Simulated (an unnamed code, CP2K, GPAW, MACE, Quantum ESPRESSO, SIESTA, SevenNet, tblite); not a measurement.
## Running coherent Mg-rich inclusion in Li2O (96 atoms) with SIESTA

Wanted: SIESTA inputs and outputs for coherent Mg-rich inclusion in Li2O (96 atoms), checked against a plane-wave reference.

Method: the method is named at each step, in SIESTA 5.4.2.

## (1) Set-up

The cell holds 96 atoms: 32 O, 56 Li and 8 Mg. Its edges and angles: a = 9.220 Å, b = 9.220 Å, c = 9.220 Å, α = 90.0°, β = 90.0°, γ = 90.0°. It derives from Li2O (fluorite-type), repeated 2×2×2. Antifluorite-type Li2O (a = 4.61 Å), 2 x 2 x 2 conventional cells, Li replaced by Mg within 3.22 Å of the centre; not relaxed, displaced by a Gaussian of 0.02 Å. Then every atom was moved at random, 0.03 Å r.m.s. a Cartesian component. Nearest the centre at fractional (0.515, 0.517, 0.522): O85 at 0.33 Å, Mg86 at 1.65 Å, Mg42 at 1.87 Å, Mg69 at 1.88 Å, Mg84 at 1.97 Å, Mg23 at 2.08 Å, Mg53 at 2.15 Å, Mg32 at 2.16 Å.

The yardstick, on the same geometry:

```
method                 : Kohn-Sham DFT, PBE, SSSP efficiency 1.3.0 pseudopotentials, plane waves (Quantum ESPRESSO 7.5); sssp-pbe-1.3.0-efficiency, cutoffs 60/480 Ry, Γ point
r.m.s. force component : 0.7445 eV/Å
longest force          : 3.951 eV/Å
pressure               : 12.54 GPa
time                   : 1.9 min on 4 MPI ranks of Arm Neoverse V1, shared host
CPU time               : 7.6 min
```

## (2) PBE, DZP, shift 0.01 Ry, mesh 500 Ry

Method: Kohn-Sham DFT, PBE, PseudoDojo 0.4.1 norm-conserving pseudopotentials (converted to PSML), numerical atomic orbitals (DZP), diagonalisation.

The .psml files are PseudoDojo norm-conserving potentials that we converted to this format, checked against plane waves on the same files for H, C, O, Si, Ge and Ca alone.

Input file input.fdf:

```
SystemLabel cell
NumberOfAtoms 96
NumberOfSpecies 3
%block ChemicalSpeciesLabel
  1 8 O
  2 3 Li
  3 12 Mg
%endblock ChemicalSpeciesLabel
LatticeConstant 1.0 Ang
%block LatticeVectors
  9.22000 0.00000 0.00000
  0.00000 9.22000 0.00000
  0.00000 0.00000 9.22000
%endblock LatticeVectors
PAO.BasisSize DZP
PAO.EnergyShift 0.01 Ry
PAO.Polarization.NonPerturbative T
XC.Functional GGA
XC.Authors PBE
MeshCutoff 500 Ry
%block kgrid_Monkhorst_Pack
  1 0 0 0.0
  0 1 0 0.0
  0 0 1 0.0
%endblock kgrid_Monkhorst_Pack
SolutionMethod diagon
OccupationFunction FD
ElectronicTemperature 580 K
SCF.Mixer.Method Pulay
SCF.Mixer.Weight 0.05
SCF.Mixer.History 8
SCF.Mix Hamiltonian
MaxSCFIterations 300
SCF.DM.Tolerance 1e-04
SCF.H.Tolerance 1.0e-3 eV
WriteForces T
Write.HirshfeldPop T
Write.VoronoiPop T
Write.DM F
Write.H F
XML.Write F
AtomicCoordinatesFormat Fractional
%block AtomicCoordinatesAndAtomicSpecies
  0.99982 0.00455 0.00121 1
  0.11906 0.12840 0.12336 2
  0.38053 0.37248 0.37750 3
  0.00307 0.24950 0.25231 1
  0.12459 0.38744 0.37819 2
  0.37042 0.12392 0.12271 2
  0.24622 0.00164 0.24848 1
  0.37921 0.12841 0.37374 2
  0.12915 0.38001 0.12714 2
  0.24639 0.24949 0.00594 1
  0.37278 0.37658 0.11651 2
  0.13287 0.12764 0.37055 2
  0.00003 0.98945 0.50722 1
  0.12654 0.12511 0.62652 2
  0.37234 0.37731 0.86561 2
  0.99936 0.24511 0.75312 1
  0.12524 0.36899 0.87634 2
  0.37227 0.12326 0.62290 2
  0.24846 0.99542 0.75233 1
  0.37825 0.11928 0.87214 2
  0.12749 0.38202 0.62478 2
  0.25888 0.24786 0.49369 1
  0.37126 0.37915 0.62919 3
  0.12653 0.13390 0.87663 2
  0.00014 0.49620 0.00270 1
  0.11794 0.62993 0.12791 2
  0.37111 0.87947 0.37997 2
  0.99419 0.74930 0.24528 1
  0.12016 0.88113 0.37417 2
  0.36678 0.62286 0.12230 2
  0.25449 0.49145 0.25508 1
  0.37625 0.63068 0.37121 3
  0.12570 0.87235 0.11745 2
  0.25443 0.75085 0.99985 1
  0.37326 0.87288 0.13369 2
  0.12642 0.62174 0.37274 2
  0.99643 0.50659 0.50099 1
  0.12425 0.62600 0.62447 2
  0.37423 0.87571 0.87110 2
  0.00620 0.74558 0.75090 1
  0.12317 0.87102 0.87461 2
  0.37384 0.62250 0.62336 3
  0.24586 0.49749 0.75129 1
  0.37061 0.62456 0.87754 2
  0.12514 0.87020 0.62514 2
  0.24928 0.75649 0.49817 1
  0.38307 0.87594 0.62064 2
  0.12151 0.63023 0.87713 2
  0.49285 0.00008 0.99402 1
  0.62697 0.11893 0.12775 2
  0.87118 0.37993 0.37372 2
  0.50799 0.24758 0.24732 1
  0.62283 0.37328 0.37288 3
  0.87133 0.12314 0.12178 2
  0.74779 0.00194 0.24740 1
  0.87797 0.12528 0.37123 2
[... 36 atom lines left out ...]
  0.62107 0.86399 0.62827 2
  0.75593 0.75167 0.50479 1
  0.87323 0.87955 0.62011 2
  0.62118 0.62680 0.87906 2
%endblock AtomicCoordinatesAndAtomicSpecies
```

Command:

```sh
> OMP_NUM_THREADS=1 mpirun -np 4 siesta < input.fdf > output.txt
```

What it wrote:

```text
Version         : 5.4.2
reinit: System Name:
reinit: System Label: cell
initatom: Reading input for the pseudopotentials and atomic orbitals ----------
Species number:   1 Atomic number:    8 Label: O
Species number:   2 Atomic number:    3 Label: Li
Species number:   3 Atomic number:   12 Label: Mg
Ground state valence configuration (from tables):   2s02  2p04  3d00  4f00
Ground state valence configuration (from tables):   2s01  2p00  3d00  4f00
Ground state valence configuration (from tables):   3s02  3p00  3d00  4f00
---- Processing specs for species: O
GGA--PBE XC_GGA_X_PBE--XC_GGA_C_PBE pb
---- Processing specs for species: Li
GGA--PBE XC_GGA_X_PBE--XC_GGA_C_PBE pb
Semicore shell(s) with  2 electrons included in the valence for Li
---- Processing specs for species: Mg
GGA--PBE XC_GGA_X_PBE--XC_GGA_C_PBE pb
Semicore shell(s) with  8 electrons included in the valence for Mg
Semicore shell(s): 1s
Semicore shell(s): 2s 2p
Fallback to non-perturbative polarization scheme for Mg
Please see the manual if this is not desired in principle
O pseudopotential only contains V_ls up to l=2 -- lmxkb reset.
Li pseudopotential only contains V_ls up to l=1 -- lmxkb reset.
Mg pseudopotential only contains V_ls up to l=1 -- lmxkb reset.
Using PAO.SplitTailNorm
%block ChemicalSpeciesLabel
    1    8 O                       # Species index, atomic number, species label
    2    3 Li                      # Species index, atomic number, species label
    3   12 Mg                      # Species index, atomic number, species label
%endblock ChemicalSpeciesLabel
%block PAO.Basis                 # Define Basis set
O                     3                    # Species label, number of l-shells
 n=2   0   2                         # n, l, Nzeta
   3.532      2.299
   1.000      1.000
 n=2   1   2                         # n, l, Nzeta
   4.300      2.782
[...]
n=3   2   1                         # n, l, Nzeta
   4.300
   1.000
Li                    3                    # Species label, number of l-shells
[...]
2.447
[...]
Mg                    4                    # Species label, number of l-shells
[...]
7.124      5.248
   1.000      1.000
 n=2   1   1                         # n, l, Nzeta
[...]
n=3   1   1                         # n, l, Nzeta
   7.124
   1.000
%endblock PAO.Basis
coor:   Atomic-coordinates input format  =     Fractional
siesta: System type = bulk
initatomlists: Number of atoms, orbitals, and projectors:     96   824   928
siesta: ******************** Simulation parameters ****************************
Total number of electrons:   440.000000
Total ionic charge:   440.000000
 Kpoints in:            1 . Kpoints trimmed:            1
siesta: k-grid: Number of k-points = 1
siesta: k-points from Monkhorst-Pack grid
siesta: k-cutoff (effective) =     4.610 Ang
siesta: k-point supercell and displacements
siesta: k-grid:     1     0     0      0.000
siesta: k-grid:     0     1     0      0.000
siesta: k-grid:     0     0     1      0.000
                     ====================================
                        Single-point calculation
                     ====================================
outcell: Unit cell vectors (Ang):
        9.220000    0.000000    0.000000
        0.000000    9.220000    0.000000
        0.000000    0.000000    9.220000
outcell: Cell vector modules (Ang)   :    9.220000    9.220000    9.220000
outcell: Cell angles (23,13,12) (deg):     90.0000     90.0000     90.0000
outcell: Cell volume (Ang**3)        :    783.7774
Gamma-point calculation with interaction between periodic images
Gamma-point calculation with interaction between periodic images
Some features might not work optimally:
Some features might not work optimally:
e.g. DM initialization from atomic data
e.g. DM initialization from atomic data
new_DM -- step:     1
Initializing Density Matrix...
Attempting to read DM from file... Failed...
DM filled with atomic data:
InitMesh: MESH = 128 x 128 x 128 = 2097152
InitMesh: Mesh cutoff (required, used) =   500.000   532.672 Ry
stepf: Fermi-Dirac step function
        iscf     Eharris(eV)        E_KS(eV)     FreeEng(eV)     dDmax    Ef(eV) dHmax(eV)
   scf:    1   -37683.293583   -38270.858843   -38270.863351  1.619365 -7.044222 24.226087
   scf:    2   -38336.309421   -38305.766278   -38305.772972  0.618593 -7.005541 17.999474
   scf:    3   -38375.761423   -38350.864698   -38350.944092  1.283566 -7.197191  7.628293
[...]
scf:   23   -38359.713658   -38359.713650   -38359.771158  0.000107 -7.147365  0.000316
   scf:   24   -38359.713650   -38359.713650   -38359.771158  0.000011 -7.147359  0.000274
SCF Convergence by DM+H criterion
max |DM_out - DM_in|         :     0.0000112061
max |H_out - H_in|      (eV) :     0.0002740913
SCF cycle converged after 24 iterations
Using DM_out to compute the final energy and forces
siesta: E_KS(eV) =           -38359.7137
siesta: E_KS - E_eggbox =    -38359.7137
siesta: Atomic forces (eV/Ang):
     1   -0.195957   -0.367346   -0.202058
     2    0.150147   -0.101557    0.128933
     3   -2.761180   -1.700679   -2.620274
[...]
95    0.167722   -0.192856    0.434779
    96    0.045587   -0.124984    0.552036
----------------------------------------
   Tot    0.064159    0.054572    0.017390
----------------------------------------
   Max    3.055917
   Res    0.799763    sqrt( Sum f_i^2 / 3N )
----------------------------------------
   Max    3.055917    constrained
Stress tensor Voigt[x,y,z,yz,xz,xy] (kbar):     -127.22     -122.44     -121.31       -0.35        0.82        0.15
(Free)E + p*V (eV/cell)   -38299.2778
Target enthalpy (eV/cell)   -38359.7712
siesta: Program's energy decomposition (eV):
siesta: Ebs     =    -14467.941070
siesta: Eions   =     46831.908755
siesta: Ena     =      4401.092979
siesta: Ekin    =     25268.403466
siesta: Enl     =    -13251.141909
siesta: DEna    =        93.141133
siesta: DUscf   =        22.684871
siesta: Ex      =     -7597.396209
siesta: Ec      =      -464.589227
siesta: Exc     =     -8061.985436
siesta: Eharris =    -38359.713650
siesta: Etot    =    -38359.713650
siesta: FreeEng =    -38359.771158
siesta: Final energy (eV):
siesta:  Band Struct. =  -14467.941070
siesta:       Kinetic =   25268.403466
siesta:       Hartree =   13148.155169
siesta:         Exch. =   -7597.396209
siesta:         Corr. =    -464.589227
siesta:   Exch.-corr. =   -8061.985436
siesta:  Ion-electron =  -56251.638511
siesta:       Ion-ion =  -12462.648339
siesta:         Total =  -38359.713650
siesta:         Fermi =      -7.147359
siesta: Stress tensor (static) (eV/Ang**3):
siesta:    -0.079405    0.000093    0.000510
siesta:     0.000093   -0.076422   -0.000220
siesta:     0.000510   -0.000221   -0.075718
siesta: Cell volume =        783.777448 Ang**3
siesta: Pressure (static):
siesta:                Solid            Molecule  Units
siesta:           0.00084062         -0.00004467  Ry/Bohr**3
siesta:           0.07718186         -0.00410169  eV/Ang**3
siesta:         123.65897959         -6.57163071  kBar
    Orbital volume contribution        =          88.587468 eV
    (Free)E + p_basis*V_orbitals       =      -38271.183690 eV
    (Free)Eharris+ p_basis*V_orbitals  =      -38271.183690 eV
Hirshfeld Atomic Populations:
Atom #   charge [q] valence [e]  Species
     1    -0.287797    6.287797  O
     2     0.121262    2.878738  Li
     3     0.342619    9.657381  Mg
     4    -0.290847    6.290847  O
     5     0.093204    2.906796  Li
     6     0.124683    2.875317  Li
     7    -0.296730    6.296730  O
[...]
23     0.326072    9.673928  Mg
[...]
32     0.335660    9.664340  Mg
[...]
--------------------
 Total    -0.000046
Voronoi Atomic Populations:
Atom #   charge [q] valence [e]  Species
[...]
84     0.422875    9.577125  Mg
[...]
86     0.419218    9.580782  Mg
[...]
91    -0.324380    6.324380  O
[...]
94    -0.331045    6.331045  O
    95     0.140754    2.859246  Li
    96     0.125307    2.874693  Li
--------------------
 Total    -0.000047
```

Hardware: 4 MPI ranks of Arm Neoverse V1, shared host.

Banners, paths, timers and routine set-up lines are dropped from the logs unmarked, and long logs keep their key lines alone; longer cuts are marked.

Against the reference:

```yaml
r_m_s_force_component: 0.7998 eV/Å
r_m_s_difference_of_force_components: 60.26 meV/Å
longest_difference_of_force_vectors: 315.5 meV/Å
force_difference_over_r_m_s_force: 8.093 %
slope_of_forces_against_the_reference_s: 1.074
correlation_of_force_components: 0.9995
pressure: 12.37 GPa
pressure_difference: -0.1761 GPa
```

Length of the force difference by element (eV/Å):

```csv
element,atoms,mean,most
Li,56,0.053,0.12
Mg,8,0.29,0.32
O,32,0.059,0.17
```

Local excerpt of 9 atoms (numbers count through the whole input) about the centre named in the set-up; x, y, z are measured from there.

```
atom      x      y      z  distance (Å)  bonds  Hirshfeld charge (e)     Fx     Fy  Fz (eV/Å)
 O85  -0.14  -0.16  -0.26          0.33      8                 -0.17   0.31  -0.33      -0.07
Mg86   0.94   1.01   0.91          1.65      4                  0.33   2.90   1.94       2.45
Mg42  -1.30   0.97   0.93          1.87      4                  0.33  -2.94   2.55       1.75
Mg69   0.99  -1.27   0.97          1.88      4                  0.34   1.83  -2.96       1.63
Mg84   0.99   0.99  -1.39          1.97      4                  0.34   2.77   2.40      -1.56
Mg23  -1.32  -1.27   0.99          2.08      4                  0.33  -1.57  -3.06       1.38
Mg53   1.00  -1.32  -1.38          2.15      4                  0.35   3.02  -2.02      -1.85
Mg32  -1.28   1.05  -1.39          2.16      4                  0.34  -2.70   1.64      -1.51
 Mg3  -1.24  -1.33  -1.33          2.25      4                  0.34  -2.76  -1.70      -2.62
```

Forces lie 8.1 % from the reference's.

The difference per atom is largest on Mg (0.29 eV/Å on average, against 0.059 on O).

## (3) PBE, SZP, shift 0.01 Ry, mesh 500 Ry

Method: Kohn-Sham DFT, PBE, PseudoDojo 0.4.1 norm-conserving pseudopotentials (converted to PSML), numerical atomic orbitals (SZP), diagonalisation.

input.fdf, as its differences from that of step 2:

```diff
@@ -14,3 +14,3 @@
 %endblock LatticeVectors
-PAO.BasisSize DZP
+PAO.BasisSize SZP
 PAO.EnergyShift 0.01 Ry
```

Command:

```sh
> OMP_NUM_THREADS=1 mpirun -np 2 siesta < input.fdf > output.txt
```

What it wrote:

```text
Version         : 5.4.2
reinit: System Name:
reinit: System Label: cell
initatom: Reading input for the pseudopotentials and atomic orbitals ----------
Species number:   1 Atomic number:    8 Label: O
Species number:   2 Atomic number:    3 Label: Li
Species number:   3 Atomic number:   12 Label: Mg
Ground state valence configuration (from tables):   2s02  2p04  3d00  4f00
[... lines left out ...]
SCF Convergence by DM+H criterion
[... lines left out ...]
SCF cycle converged after 21 iterations
[... lines left out ...]
   Max    3.234426
[... lines left out ...]
   Max    3.234426    constrained
Stress tensor Voigt[x,y,z,yz,xz,xy] (kbar):     -120.60     -116.05     -115.10       -0.21        1.30        0.85
[... lines left out ...]
siesta: FreeEng =    -38347.200328
[... lines left out ...]
siesta:         Fermi =      -6.656285
[... lines left out ...]
siesta:         117.24982471        -28.45472665  kBar
[... lines left out ...]
    (Free)Eharris+ p_basis*V_orbitals  =      -38273.883179 eV
Hirshfeld Atomic Populations:
Atom #   charge [q] valence [e]  Species
     1    -0.281477    6.281477  O
     2     0.118874    2.881126  Li
     3     0.364967    9.635033  Mg
     4    -0.288144    6.288144  O
     5     0.091332    2.908668  Li
     6     0.120641    2.879359  Li
     7    -0.293907    6.293907  O
[...]
23     0.346857    9.653143  Mg
[...]
32     0.357554    9.642446  Mg
[...]
--------------------
 Total    -0.000031
Voronoi Atomic Populations:
Atom #   charge [q] valence [e]  Species
[...]
84     0.437768    9.562232  Mg
[...]
86     0.435811    9.564189  Mg
[...]
91    -0.314471    6.314471  O
[...]
94    -0.325824    6.325824  O
    95     0.135420    2.864580  Li
    96     0.117345    2.882655  Li
--------------------
 Total    -0.000032
```

Compared with the plane-wave run:

```yaml
r_m_s_force_component: 0.8643 eV/Å
r_m_s_difference_of_force_components: 131.8 meV/Å
longest_difference_of_force_vectors: 708.4 meV/Å
force_difference_over_r_m_s_force: 17.7 %
slope_of_forces_against_the_reference_s: 1.158
correlation_of_force_components: 0.9976
pressure: 11.72 GPa
pressure_difference: -0.817 GPa
```

This is a coarse setting, run to see what it loses.

Against the first run (8.1 %), the force difference from the reference is 18 %, with 632 basis functions against 824: the smaller basis costs accuracy.

The difference per atom is largest on Mg (0.64 eV/Å on average, against 0.14 on O).

## (4) PBE, DZP, shift 0.01 Ry, mesh 700 Ry

Method: Kohn-Sham DFT, PBE, PseudoDojo 0.4.1 norm-conserving pseudopotentials (converted to PSML), numerical atomic orbitals (DZP), diagonalisation.

input.fdf, as its differences from that of step 3:

```diff
@@ -14,3 +14,3 @@
 %endblock LatticeVectors
-PAO.BasisSize SZP
+PAO.BasisSize DZP
 PAO.EnergyShift 0.01 Ry
@@ -19,3 +19,3 @@
 XC.Authors PBE
-MeshCutoff 500 Ry
+MeshCutoff 700 Ry
 %block kgrid_Monkhorst_Pack
```

Command:

```sh
> OMP_NUM_THREADS=1 mpirun -np 4 siesta < input.fdf > output.txt
```

What it wrote:

```text
Version         : 5.4.2
reinit: System Name:
reinit: System Label: cell
initatom: Reading input for the pseudopotentials and atomic orbitals ----------
Species number:   1 Atomic number:    8 Label: O
Species number:   2 Atomic number:    3 Label: Li
Species number:   3 Atomic number:   12 Label: Mg
Ground state valence configuration (from tables):   2s02  2p04  3d00  4f00
Ground state valence configuration (from tables):   2s01  2p00  3d00  4f00
Ground state valence configuration (from tables):   3s02  3p00  3d00  4f00
---- Processing specs for species: O
GGA--PBE XC_GGA_X_PBE--XC_GGA_C_PBE pb
---- Processing specs for species: Li
GGA--PBE XC_GGA_X_PBE--XC_GGA_C_PBE pb
Semicore shell(s) with  2 electrons included in the valence for Li
---- Processing specs for species: Mg
[... lines left out ...]
Total number of electrons:   440.000000
[... lines left out ...]
stepf: Fermi-Dirac step function
        iscf     Eharris(eV)        E_KS(eV)     FreeEng(eV)     dDmax    Ef(eV) dHmax(eV)
[... lines left out ...]
SCF Convergence by DM+H criterion
[... lines left out ...]
SCF cycle converged after 24 iterations
[... lines left out ...]
   Max    3.051217
[... lines left out ...]
   Max    3.051217    constrained
Stress tensor Voigt[x,y,z,yz,xz,xy] (kbar):     -127.18     -122.36     -121.25       -0.34        0.83        0.16
[... lines left out ...]
siesta: FreeEng =    -38359.757761
siesta: Final energy (eV):
siesta:  Band Struct. =  -14467.921947
siesta:       Kinetic =   25268.364313
siesta:       Hartree =   13148.134807
siesta:         Exch. =   -7597.423440
siesta:         Corr. =    -464.541312
siesta:   Exch.-corr. =   -8061.964753
siesta:  Ion-electron =  -56251.571867
siesta:       Ion-ion =  -12462.662766
siesta:         Total =  -38359.700266
siesta:         Fermi =      -7.147383
siesta: Stress tensor (static) (eV/Ang**3):
siesta:    -0.079380    0.000097    0.000515
siesta:     0.000097   -0.076369   -0.000210
siesta:     0.000515   -0.000210   -0.075678
siesta: Cell volume =        783.777448 Ang**3
siesta: Pressure (static):
siesta:                Solid            Molecule  Units
siesta:           0.00084019         -0.00004442  Ry/Bohr**3
siesta:           0.07714231         -0.00407847  eV/Ang**3
siesta:         123.59560998         -6.53443598  kBar
    Orbital volume contribution        =          88.587468 eV
    (Free)E + p_basis*V_orbitals       =      -38271.170293 eV
    (Free)Eharris+ p_basis*V_orbitals  =      -38271.170293 eV
Hirshfeld Atomic Populations:
Atom #   charge [q] valence [e]  Species
     1    -0.287797    6.287797  O
     2     0.121262    2.878738  Li
     3     0.342622    9.657378  Mg
     4    -0.290846    6.290846  O
     5     0.093204    2.906796  Li
     6     0.124682    2.875318  Li
     7    -0.296728    6.296728  O
[...]
23     0.326083    9.673917  Mg
[...]
32     0.335660    9.664340  Mg
[...]
--------------------
 Total    -0.000047
Voronoi Atomic Populations:
Atom #   charge [q] valence [e]  Species
[...]
84     0.424945    9.575055  Mg
[...]
86     0.418502    9.581498  Mg
[...]
91    -0.324442    6.324442  O
[...]
94    -0.331485    6.331485  O
    95     0.137337    2.862663  Li
    96     0.121612    2.878388  Li
--------------------
 Total    -0.000047
```

Against the reference:

| Property | Result |
| --- | --- |
| r.m.s. force component | 0.7985 eV/Å |
| r.m.s. difference of force components | 58.95 meV/Å |
| longest difference of force vectors | 307.5 meV/Å |
| force difference over r.m.s. force | 7.918 % |
| slope of forces against the reference's | 1.072 |
| correlation of force components | 0.9995 |
| pressure | 12.36 GPa |
| pressure difference | -0.1824 GPa |
| energy less the same-level run's | 0.1396 meV/atom |
| r.m.s. force difference from the same-level run | 4.163 meV/Å |

Against the first run (8.1 %), the force difference from the reference is 7.9 %: the change moves forces by 4.2 meV/Å r.m.s., so most of the difference comes from elsewhere.

The difference per atom is largest on Mg (0.28 eV/Å on average, against 0.059 on O).

(Continued in part 2 of 2.)

[Also dropped from logs without a mark: logging warnings of Python, and SIESTA's first energy breakdown and zero terms.]

[Logs are printed without paths, hosts, clocks, repeated set-up lines and the standing remarks that a program may print on its own settings, such as how far it seeks lower states.]

[Hosts, paths, dates, database ids (printed as entryN), source tags and the programs' standing remarks are cut or masked in the printed files.]
